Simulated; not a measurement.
# Scatterers in a linear Cu chain

Aim: how strongly do single defects scatter electrons in this chain?

Calculated with an electronic-structure code; DFT PBE, plane waves, PAW; relaxation of a chain's period, in the first sound run; inputs show where later runs differ.

### 1. Set-up

The cell holds 1 atom: 1 Cu. Its edges and angles: a = 7.500 Å, b = 7.500 Å, c = 2.455 Å, α = 90.0°, β = 90.0°, γ = 90.0°. Vacuum lies along a and b. The structure's axis is c.

As a file:

```cif
data_structure
_symmetry_space_group_name_H-M 'P 1'
_symmetry_Int_Tables_number 1
_cell_length_a 7.5000
_cell_length_b 7.5000
_cell_length_c 2.4552
_cell_angle_alpha 90.000
_cell_angle_beta 90.000
_cell_angle_gamma 90.000
_cell_volume 138.10
loop_
_atom_site_label
_atom_site_type_symbol
_atom_site_fract_x
_atom_site_fract_y
_atom_site_fract_z
_atom_site_occupancy
Cu1 Cu 0.50000 0.50000 0.00000 1
```

### 2. Relaxing the period

Band widths follow the bond lengths, so the chain is relaxed first. The atoms and the third cell vector are free; the box across stays fixed as vacuum. Moments are seeded so that a magnetic state can form if it lies lower. A Fermi-Dirac smearing is set since the result may be a metal. The pressure printed is a third of the stress's trace over the whole box, vacuum included; only the stress along the axis is relaxed.

File input.yaml:

```yaml
crystal:
  lattice:
    - [7.5, 0.0, 0.0]
    - [0.0, 7.5, 0.0]
    - [0.0, 0.0, 2.4552]
  atoms:
    - { symbol: Cu, position: [0.5, 0.5, 0.0], spin: 0.5 }
magnetization:
  spin_polarized: true
kpoints:
  mp_grid: { grid: [1, 1, 33] }
scf:
  occupations: { method: fermi_dirac, width: 0.05 }
hamiltonian:
  xc: pbe
relax:
  cell: { fix: [a, b, alpha, beta, gamma] }
  max_steps: 60
```

Run with:

```console
$ dft run input.yaml --threads 4 --pin off --max-ram 8192MiB --backend cpu --events-out ev --progress --plain --runs-dir out
```

Numbers of over 12 decimals in the logs are rounded to 6 here.

The log of the run:

```text
Engine: dft, aarch64-unknown-linux-gnu
Pseudopotentials: kind: paw
Pseudopotential: Cu, paw, valence charge 19, recommended cutoff 420 eV (normal), Cu.paw
Functional definition: PBE
  parameter kappa = 0.804
  parameter beta = 0.066725
  exchange = pbe_x(kappa = kappa, mu = beta*pi^2/3)
  correlation = pbe_c(beta = beta)
Crystal: 1 atoms, lattice volume = 138.105 Å³
Basis set: ecut = 420 eV, 2681 PW (Γ), exchange–correlation on 108×108×36 points (8 copies of the dense FFT grid, shifted against one another)
Bands: 14, of which v1, the nominal top of the filled ones, is band 10 counted from 1 (9 counted from 0)
Symmetry: 16 space group operations
Space group: P4/mmm (ITA 123), of the structure as read, at distance tolerance 5.2e-5 Å
Magnetic group: BNS 123.339 (UNI 999), of the structure as read, at distance tolerance 5.2e-5 Å
k-points: 17 of 33
Non-local potential: Cu, projectors of the file, l = 0: 3, l = 1: 2, l = 2: 3, l = 3: 1
PAW form: soft (Blöchl's): semilocal exchange-correlation on the pseudo side does not see the compensation charge
PAW one-centre angular grid: Cu, 590 points (default); XC on 64 Gauss nodes
Initial density: superposition of atomic densities (neutral atoms: chi_scale 0, normalization atom)
Starting moments: Σ|m| = 0.5 μB on 1 of 1 site
Initial wavefunctions: pseudopotential atomic-orbital guess
Functional: x = pbe(κ = 0.804, μ = 0.219515), c = pbe(β = 0.066725)
SCF iter   1: F=—  HF=-6623.284115 eV  |F-HF|=—  |Δ(HF+E_count)|=         —  Δρ=2.79e-2 (↑2.79e-2 ↓1.60e-2)  dr2=1.61e0  dr2_m=6.60e-2  M=0.288 μB ∫|m|=0.318 μB  β_m=0.30  ethr=3.10e-3  ⟨swp⟩=4.9  Hψ=2681  notcnv=0
preconditioner: auto → LDOS  [metal: Δε(μ)=0.035 eV  Ē_g=5.964 eV  σ=0.050 eV  W_gap=0.17  n_scr=20 (ndim 8)  ℏωp=10.5 eV  f_vac=0.741  D(μ)=2.49/eV (n_scr^D=12)]
spin=Collinear: LDOS preconditioning applied to the charge; magnetization (m = ρ↑ − ρ↓) channel mixes plain (no charge-response kernel on spin).
SCF iter   2: F=—  HF=-6623.107947 eV  |F-HF|=—  |Δ(HF+E_count)|=   1.76e-1  Δρ=1.58e-2 (↑1.58e-2 ↓7.00e-3)  dr2=1.21e-1  dr2_m=1.52e-1  M=0.153 μB ∫|m|=0.179 μB  β_m=0.30  ethr=3.10e-3  ⟨swp⟩=2.2  Hψ=1064  notcnv=0  defer=6
SCF iter   3: F=—  HF=-6623.110921 eV  |F-HF|=—  |Δ(HF+E_count)|=   2.97e-3  Δρ=1.20e-2 (↑1.20e-2 ↓5.46e-3)  dr2=6.50e-2  dr2_m=9.14e-2  M=0.143 μB ∫|m|=0.160 μB  β_m=0.30  ethr=6.35e-4  ⟨swp⟩=1.0  Hψ=470  notcnv=0  defer=6
SCF iter   4: F=—  HF=-6623.115984 eV  |F-HF|=—  |Δ(HF+E_count)|=   5.06e-3  Δρ=8.48e-3 (↑7.76e-3 ↓8.48e-3)  dr2=2.35e-3  dr2_m=8.29e-2  M=0.103 μB ∫|m|=0.112 μB  β_m=0.30  ethr=3.42e-4  ⟨swp⟩=2.0  Hψ=612  notcnv=0  defer=6
SCF iter   5: F=—  HF=-6623.129219 eV  |F-HF|=—  |Δ(HF+E_count)|=   1.32e-2  Δρ=6.92e-3 (↑6.05e-3 ↓6.92e-3)  dr2=7.07e-4  dr2_m=5.32e-2  M=0.085 μB ∫|m|=0.095 μB  β_m=0.30  ethr=1.24e-5  ⟨swp⟩=2.0  Hψ=804  notcnv=0  defer=6
SCF iter   6: F=—  HF=-6623.132489 eV  |F-HF|=—  |Δ(HF+E_count)|=   3.27e-3  Δρ=5.75e-3 (↑4.52e-3 ↓5.75e-3)  dr2=1.50e-3  dr2_m=3.33e-2  M=0.073 μB ∫|m|=0.082 μB  β_m=0.30  ethr=3.72e-6  ⟨swp⟩=2.4  Hψ=751  notcnv=0  defer=6
SCF iter   7: F=—  HF=-6623.134504 eV  |F-HF|=—  |Δ(HF+E_count)|=   2.01e-3  Δρ=4.21e-3 (↑4.21e-3 ↓2.30e-3)  dr2=3.55e-3  dr2_m=1.33e-2  M=0.084 μB ∫|m|=0.090 μB  β_m=0.30  ethr=3.72e-6  ⟨swp⟩=2.5  Hψ=872  notcnv=0  defer=6
SCF iter   8: F=—  HF=-6623.135038 eV  |F-HF|=—  |Δ(HF+E_count)|=   5.34e-4  Δρ=3.50e-3 (↑2.84e-3 ↓3.50e-3)  dr2=4.23e-4  dr2_m=1.27e-2  M=0.063 μB ∫|m|=0.071 μB  β_m=0.30  ethr=3.72e-6  ⟨swp⟩=2.0  Hψ=770  notcnv=0  defer=6
SCF iter   9: F=—  HF=-6623.135699 eV  |F-HF|=—  |Δ(HF+E_count)|=   6.61e-4  Δρ=2.70e-3 (↑2.25e-3 ↓2.70e-3)  dr2=1.95e-4  dr2_m=7.78e-3  M=0.058 μB ∫|m|=0.065 μB  β_m=0.30  ethr=2.23e-6  ⟨swp⟩=1.5  Hψ=593  notcnv=0  defer=6
Mixer restart at iter 9: flushing history
spin-set hold released at iteration 9 (site moments contracting): the magnetisation degrees of freedom join the quasi-Newton model from the next iteration; the mixer history was flushed
SCF iter  10: F=—  HF=-6623.136122 eV  |F-HF|=—  |Δ(HF+E_count)|=   4.23e-4  Δρ=2.16e-3 (↑1.82e-3 ↓2.16e-3)  dr2=1.30e-4  dr2_m=5.00e-3  M=0.053 μB ∫|m|=0.060 μB  β_m=0.53  ethr=1.03e-6  ⟨swp⟩=1.9  Hψ=649  notcnv=0  defer=6
SCF iter  11: F=—  HF=-6623.136974 eV  |F-HF|=—  |Δ(HF+E_count)|=   8.52e-4  Δρ=9.40e-4 (↑4.63e-4 ↓9.40e-4)  dr2=2.26e-4  dr2_m=6.21e-4  M=0.030 μB ∫|m|=0.034 μB  β_m=0.58  ethr=6.82e-7  ⟨swp⟩=2.1  Hψ=873  notcnv=0  defer=6
SCF iter  12: F=—  HF=-6623.137062 eV  |F-HF|=—  |Δ(HF+E_count)|=   8.74e-5  Δρ=3.59e-4 (↑3.59e-4 ↓2.49e-4)  dr2=1.13e-5  dr2_m=1.15e-4  M=0.021 μB ∫|m|=0.023 μB  β_m=0.76  ethr=6.82e-7  ⟨swp⟩=1.6  Hψ=593  notcnv=0  defer=6
SCF iter  13: F=—  HF=-6623.137137 eV  |F-HF|=—  |Δ(HF+E_count)|=   7.49e-5  Δρ=1.85e-4 (↑1.85e-4 ↓1.47e-4)  dr2=1.26e-6  dr2_m=3.48e-5  M=0.013 μB ∫|m|=0.014 μB  β_m=0.88  ethr=5.94e-8  ⟨swp⟩=2.0  Hψ=878  notcnv=0  defer=6
SCF iter  14: F=—  HF=-6623.137161 eV  |F-HF|=—  |Δ(HF+E_count)|=   2.39e-5  Δρ=1.69e-4 (↑1.69e-4 ↓8.82e-5)  dr2=5.78e-5  dr2_m=2.18e-6  M=0.004 μB ∫|m|=0.004 μB  β_m=0.88  ethr=6.65e-9  ⟨swp⟩=2.6  Hψ=990  notcnv=0  defer=6
SCF iter  15: F=—  HF=-6623.137155 eV  |F-HF|=—  |Δ(HF+E_count)|=   5.93e-6  Δρ=4.66e-5 (↑4.66e-5 ↓1.70e-5)  dr2=9.21e-7  dr2_m=1.27e-6  M=0.002 μB ∫|m|=0.002 μB  β_m=0.94  ethr=6.65e-9  ⟨swp⟩=2.0  Hψ=821  notcnv=0  defer=6
SCF iter  16: F=—  HF=-6623.137155 eV  |F-HF|=—  |Δ(HF+E_count)|=   6.28e-7  Δρ=1.03e-5 (↑1.03e-5 ↓3.99e-6)  dr2=4.06e-8  dr2_m=6.36e-8  M=0.000 μB ∫|m|=0.001 μB  β_m=0.92  ethr=5.26e-10  ⟨swp⟩=2.8  Hψ=1640  notcnv=0
SCF iter  17: F=—  HF=-6623.137155 eV  |F-HF|=—  |Δ(HF+E_count)|=   3.35e-8  Δρ=1.72e-6 (↑1.72e-6 ↓7.24e-7)  dr2=5.08e-9  dr2_m=3.95e-10  M=0.000 μB ∫|m|=0.000 μB  β_m=0.96  ethr=2.14e-10  ⟨swp⟩=3.1  Hψ=1274  notcnv=0
SCF iter  18: F=—  HF=-6623.137155 eV  |F-HF|=—  |Δ(HF+E_count)|=  3.87e-10  Δρ=3.68e-7 (↑8.40e-8 ↓3.68e-7)  dr2=1.61e-10  dr2_m=3.03e-11  M=-0.000 μB ∫|m|=0.000 μB  β_m=0.98  ethr=2.68e-11  ⟨swp⟩=2.5  Hψ=1000  notcnv=0
SCF iter  19: F=-6623.137155 eV  HF=-6623.137155 eV  |F-HF|=5.46e-12  |Δ(HF+E_count)|=  1.64e-11  Δρ=1.75e-8 (↑1.54e-8 ↓1.75e-8)  dr2=7.06e-13  dr2_m=8.46e-14  M=0.000 μB ∫|m|=0.000 μB  ethr=1.00e-12  ⟨swp⟩=2.0  Hψ=916  notcnv=0
[...]
SCF iter  11: F=-6623.189093 eV  HF=-6623.189093 eV  |F-HF|=5.46e-12  |Δ(HF+E_count)|=   5.13e-8  Δρ=1.82e-6 (↑1.82e-6 ↓1.63e-6)  dr2=3.17e-10  dr2_m=3.48e-9  M=0.000 μB ∫|m|=0.000 μB  β_m=0.85  ethr=1.75e-11  ⟨swp⟩=2.1  Hψ=1753  notcnv=0
iter 12 did not close the SCF: its close was put off for a magnetic moment that had not settled (scf_convergence_deferred on its scf_iter line)
SCF iter  12: F=-6623.189093 eV  HF=-6623.189093 eV  |F-HF|=9.09e-13  |Δ(HF+E_count)|=   6.10e-9  Δρ=2.72e-7 (↑2.72e-7 ↓2.20e-7)  dr2=1.03e-11  dr2_m=6.98e-11  M=0.000 μB ∫|m|=0.000 μB  β_m=0.93  ethr=1.67e-12  ⟨swp⟩=1.5  Hψ=1626  notcnv=0
SCF iter  13: F=-6623.189093 eV  HF=-6623.189093 eV  |F-HF|=3.64e-12  |Δ(HF+E_count)|=  1.27e-10  Δρ=2.43e-8 (↑2.43e-8 ↓1.96e-8)  dr2=1.85e-13  dr2_m=5.15e-13  M=0.000 μB ∫|m|=0.000 μB  ethr=1.00e-12  ⟨swp⟩=1.6  Hψ=1436  notcnv=0
the starting moments were not kept: the SCF closed with an absolute magnetisation of 5.6e-6 μB, where they sum to 0.5 μB in size (1 site). That is at most 0.1 of that sum. Measured as dr2_m measures the in/out step, that magnetisation stands 8.5e-11 eV from none, at or under the dr2_threshold of 1.0e-7 eV: it is no larger than a step whose dr2_m would equal this threshold.
SCF 3 converged in 13 iterations: F = -6623.189093 eV  dr2 = 1.85e-13
relax step   3: F+E_penalty+E_count = -6623.18909343 eV  Δ(F+E_penalty+E_count) = -2.382e-2 eV  max|allowed force component| = 0.000e0 eV/Å  Δτ_max = 0.0000 Å  P = +0.039 GPa  Ω = 128.430 Å³  energy of the carried Pulay correction = +8.655e-4 eV  fix = [a, b, alpha, beta, gamma]  reactions: a -0.105, b -0.105 GPa  (13 SCF iters, dr2 threshold 1.00e-7 eV, accepted)
[...]
relax step   4: F+E_penalty+E_count = -6623.19009285 eV  Δ(F+E_penalty+E_count) = -9.994e-4 eV  max|allowed force component| = 0.000e0 eV/Å  Δτ_max = 0.0000 Å  P = -0.069 GPa  Ω = 129.518 Å³  energy of the carried Pulay correction = +7.664e-4 eV  fix = [a, b, alpha, beta, gamma]  reactions: a -0.105, b -0.105 GPa  (11 SCF iters, dr2 threshold 1.00e-7 eV, accepted)
Basis set: ecut = 420 eV, 2527 PW (Γ), exchange–correlation on 108×108×32 points (8 copies of the dense FFT grid, shifted against one another)
Initial wavefunctions: pseudopotential atomic-orbital guess (no wavefunctions were taken with the density)
iter 1 solved again at ethr=1.88e-7 eV; its pass at ethr=3.10e-3 eV (dr2=3.57e-5 eV) is discarded
SCF iter   1: F=—  HF=-6623.189225 eV  |F-HF|=—  |Δ(HF+E_count)|=         —  Δρ=4.41e-5 (↑4.41e-5 ↓4.41e-5)  dr2=1.60e-6  dr2_m=1.23e-12  M=0.000 μB ∫|m|=0.000 μB  β_m=0.30  ethr=1.88e-7  ⟨swp⟩=3.1  Hψ=4012  notcnv=0
preconditioner: auto → Resta (q_TF=auto, 1.981 Å⁻¹)  ε∞=3.4  [insulator: Δε(μ)=0.126 eV  Ē_g=6.977 eV  σ=0.050 eV  W_gap=0.55  n_scr=20 (ndim 8)  ℏωp=10.8 eV  f_vac=0.754  D(μ)=1.69/eV (n_scr^D=8)  ε∞_Penn≈3.4  vacuum switching on, ρ_ref=3.5e-3 e/Å³]
spin=Collinear: Resta preconditioning applied to the charge; magnetization (m = ρ↑ − ρ↓) channel mixes plain (no charge-response kernel on spin).
SCF iter   2: F=—  HF=-6623.189230 eV  |F-HF|=—  |Δ(HF+E_count)|=   4.34e-6  Δρ=5.99e-5 (↑5.99e-5 ↓5.99e-5)  dr2=9.88e-6  dr2_m=1.09e-12  M=0.000 μB ∫|m|=0.000 μB  β_m=0.30  ethr=8.41e-9  ⟨swp⟩=2.0  Hψ=758  notcnv=0
SCF iter   3: F=—  HF=-6623.189230 eV  |F-HF|=—  |Δ(HF+E_count)|=   6.47e-7  Δρ=2.41e-5 (↑2.41e-5 ↓2.41e-5)  dr2=3.98e-7  dr2_m=1.18e-12  M=0.000 μB ∫|m|=0.000 μB  β_m=0.21  ethr=8.41e-9  ⟨swp⟩=2.0  Hψ=666  notcnv=0
SCF iter   4: F=—  HF=-6623.189231 eV  |F-HF|=—  |Δ(HF+E_count)|=   5.91e-7  Δρ=1.16e-5 (↑1.16e-5 ↓1.16e-5)  dr2=9.41e-8  dr2_m=1.05e-12  M=0.000 μB ∫|m|=0.000 μB  β_m=0.68  ethr=2.10e-9  ⟨swp⟩=2.6  Hψ=764  notcnv=0
SCF iter   5: F=—  HF=-6623.189231 eV  |F-HF|=—  |Δ(HF+E_count)|=   2.32e-7  Δρ=3.54e-6 (↑3.49e-6 ↓3.54e-6)  dr2=3.52e-8  dr2_m=1.02e-12  M=0.000 μB ∫|m|=0.000 μB  β_m=0.84  ethr=4.95e-10  ⟨swp⟩=2.2  Hψ=776  notcnv=0
SCF iter   6: F=—  HF=-6623.189231 eV  |F-HF|=—  |Δ(HF+E_count)|=   4.66e-9  Δρ=3.69e-7 (↑3.69e-7 ↓3.25e-7)  dr2=3.01e-10  dr2_m=8.10e-13  M=0.000 μB ∫|m|=0.000 μB  β_m=0.86  ethr=1.85e-10  ⟨swp⟩=2.5  Hψ=672  notcnv=0
SCF iter   7: F=—  HF=-6623.189231 eV  |F-HF|=—  |Δ(HF+E_count)|=   6.44e-8  Δρ=1.11e-7 (↑1.11e-7 ↓6.63e-8)  dr2=2.12e-11  dr2_m=6.98e-13  M=0.000 μB ∫|m|=0.000 μB  β_m=0.93  ethr=1.59e-12  ⟨swp⟩=2.0  Hψ=578  notcnv=0
SCF iter   8: F=-6623.189231 eV  HF=-6623.189231 eV  |F-HF|=3.64e-12  |Δ(HF+E_count)|=  9.09e-13  Δρ=3.19e-8 (↑1.23e-8 ↓3.19e-8)  dr2=4.05e-13  dr2_m=5.69e-13  M=0.000 μB ∫|m|=0.000 μB  ethr=1.00e-12  ⟨swp⟩=4.2  Hψ=1562  notcnv=0
the starting moments were not kept: the SCF closed with an absolute magnetisation of 4.5e-6 μB, where they sum to 0.5 μB in size (1 site). That is at most 0.1 of that sum.
SCF 5 converged in 8 iterations: F = -6623.189231 eV  dr2 = 4.05e-13
relax step   5: F+E_penalty+E_count = -6623.18923095 eV  Δ(F+E_penalty+E_count) = +8.619e-4 eV  max|allowed force component| = 0.000e0 eV/Å  Δτ_max = 0.0000 Å  P = -0.068 GPa  Ω = 129.518 Å³  fix = [a, b, alpha, beta, gamma]  reactions: a -0.103, b -0.103 GPa  stress off target by 1.80e-3 GPa on what of the cell is left free  SCF on the basis re-selected at this cell (its energy is not comparable with the rows above)  (8 SCF iters)
basis re-selected at this cell: Δ(F+E_penalty+E_count) = +8.619e-4 eV, ΔP = +0.001 GPa vs the last step (what re-selecting the basis moved, of the pressure what is left beyond the Pulay correction that the steps carried, after the strain that the cell walked since its last selection, with what the two solves' SCF thresholds leave and, on support functions, any second-order correction that the steps lacked; it is no measure of the basis error at this ecutwfc). The dense FFT grid was sized anew with the basis: this SCF ran on 54×54×16 points, the steps before it on 54×54×18, so part of this shift can come from that change (see relax.cell in the input reference). [rest of the remark cut]
SCF converged after 8 iterations
Magnetization: 0.0000 μB (9.5000 up, 9.5000 down)
Absolute magnetization: 0.0000 μB (∫|ρ↑−ρ↓|, with the PAW one-centre terms)
Spin contamination: 0.0000 ħ² per cell (⟨S²⟩ above its minimum at these occupations)
Per-site moments (μB) at R_I (Å): [(4.34044744336076e-6, 0.949796)]
Free energy (F): -6623.189231 eV
Harris-Foulkes:  -6623.189231 eV  (|F-HF|=3.64e-12)
Internal energy: -6623.174090 eV  (E = F + TS)
E sigma→0 (E₀):  -6623.181661 eV
Entropy (-TS):   -0.015141 eV (-15.141 meV/atom)
Fermi energy:    -3.260736 eV
--- Per-component energies (eV) ---
  E_band       = -701.859520
  E_kinetic    = 300.085051
  E_local      = -9200.138428  (includes V_loc(G=0)·N_el)
  E_nonlocal   = 401.133049
  E_hartree    = 4189.371772
  E_xc         = -85.896942
  E_vxc        = -110.450813  (∫ρ·V_xc dr)
  E_paw        = -1673.318171  (= ΣΔE_a)
  E_vpaw       = -471.232125  (= ΣTr[D̂ρ^β])
  E_aug_tail   = 0.000271  (compensation charges beyond the density's cutoff)
  E_ewald      = -554.410693
  E_smearing   = -0.015141  (= −TS)
  E_closure    = -0.000000  (closes the sum)
  Σ components = -6623.189231   (vs F -6623.189231, Δ=0.00e0)
--- Forces (eV/Å), atoms counted from 1 ---
  atom   1  Cu     0.00000000     0.00000000     0.00000000
  max |Σ_I F_I| component: 2.27e-28 eV/Å
--- Stress (GPa, compression-positive) ---
       -0.103188       0.000000       0.000000
        0.000000      -0.103188       0.000000
        0.000000       0.000000       0.001800
  P = ⅓ Tr σ = -0.0682 GPa (-0.682 kbar)
--- Relaxed structure (4 steps of the walk, 4 accepted, 1 SCFs on fresh bases) ---
  F+E_penalty+E_count = -6623.18923095 eV   max|allowed force component| = 0.000e0 eV/Å   (the final SCF, on the basis selected at the relaxed cell)
  cell:  # Å, volume = 129.5176 Å³
    - [7.5, 0.0, 0.0]
    - [0.0, 7.5, 0.0]
    - [0.0, 0.0, 2.302535]
  atoms:
    - { symbol: Cu, position: [0.5, 0.5, 0.0] }
```

Wall time 8.3 s (4 threads of Arm Neoverse V1, shared host); peak memory 0.41 GiB; 31 s of CPU time.

Relaxation path:

```csv
step,energy less that of the first step (eV),largest force component (eV/Å),pressure (GPa),volume (Å³)
1,0.0000,0.0000,-0.65,138.10
2,-0.0281,0.0000,-0.50,135.16
3,-0.0519,0.0000,0.04,128.43
4,-0.0529,0.0000,-0.07,129.52
5*,-0.0521,0.0000,-0.07,129.52
```

Relaxation steps marked * repeat the geometry before them on a plane-wave basis chosen anew for their cell, so energy and pressure can jump there.

```csv
cell as run,before,after,change
c (Å),2.455,2.303,-6.2 %
```

The relaxed structure:

```xyz
1
Lattice="7.5000 0.0000 0.0000 0.0000 7.5000 0.0000 0.0000 0.0000 2.3025" Properties=species:S:1:pos:R:3
Cu    3.7500    3.7500    0.0000
```

Numbers from this step:

```yaml
energy_at_zero_smearing: -6623.1817 eV
cell_length_along_the_wire: 2.303 Å
```

The cell's length comes to 2.303 Å with no moment.

[end of part 1 of 5]

[Logs are printed without paths, hosts, clocks, repeated set-up lines and the standing remarks that a program may print on its own settings, such as how far it seeks lower states.]

[Hosts, paths, dates, database ids (printed as entryN), source tags and the programs' standing remarks are cut or masked in the printed files.]
